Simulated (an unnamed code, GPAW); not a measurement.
# Ag chain with CO on top of one atom: current against bias, fitted and tested on a withheld row

System: Ag chain with CO on top of one atom, 15 Ag, 1 C and 1 O in the cell. Cell as run: a = 9.000, b = 9.000, c = 39.900 Å, angles 90.0, 90.0, 90.0°, 17 atoms.

Method: unnamed-code plane waves; relaxation of the junction with the lead ends held; GPAW LCAO, PAW setups; Landauer transmission from Green's functions with principal layers (ASE), zero bias (GPAW 26.7.0). Settings shared by all rows: DZP basis, PBE, grid spacing 0.18 Å, smearing width 0.1 eV, energies (-2, 2, 0.025) eV, broadening 0.0001 eV, 1×1×2 SCF mesh, 11 k-points along the leads, period 10.64 Å, temperature 300 K. The run had no spin polarisation, so a magnetic state, which chains and small molecules with open shells often have, wasn't tested. The currents use the zero-bias T(E) throughout, which holds only while the bias is small against the distance to the nearest feature.

Current through one cell, from the zero-bias transmission. not self-consistent under bias; the bias window is split evenly.

The table, with one value held back:

```tsv
bias (V)	current (μA)
0.1	7.5
0.2	15.0
0.5	37.3
1	73.7
1.5	?
2	145.8
```

**Question.** Choose a law, fit it, and give the withheld current (bias = 1.5 V).

**Law.** With a transmission fixed at zero bias and a window split evenly, the current is odd in the bias: the first term is the conductance and the next ones follow the change of the transmission across the window. In symbols, I = c1 V + c3 V³ + c5 V⁵, with current in μA.

**Fit.** Least squares on 5 rows gives c1 = 74.988, c3 = -1.5445 and c5 = 0.25565.

```tsv
bias (V)	computed	fit	computed − fit
0.1	7.5	7.50	0.00
0.2	15.0	14.99	0.01
0.5	37.3	37.31	-0.01
1	73.7	73.70	0.00
2	145.8	145.80	0.00
```

In this fit the linear term is a conductance of 0.968 G₀ (G₀ = 77.48 μS).

**Prediction.** At bias = 1.5 V the law predicts 109.21 μA. The computed value is 109.5 μA, 0.29 above the prediction (0.3 % of it). The row lies between fitted rows, so this is an interpolation.

Measured cost: 4.1 min on 1 thread of Intel Xeon Platinum 8488C (Sapphire Rapids), shared host (GPAW, transmission, PBE, LCAO, Ag15CO, 17 atoms, k-mesh 1×1×2, basis dzp, transverse mesh 1×1).

[Logs are printed without paths, hosts, clocks, repeated set-up lines and the standing remarks that a program may print on its own settings, such as how far it seeks lower states.]

[Hosts, paths, dates, database ids (printed as entryN), source tags and the programs' standing remarks are cut or masked in the printed files.]
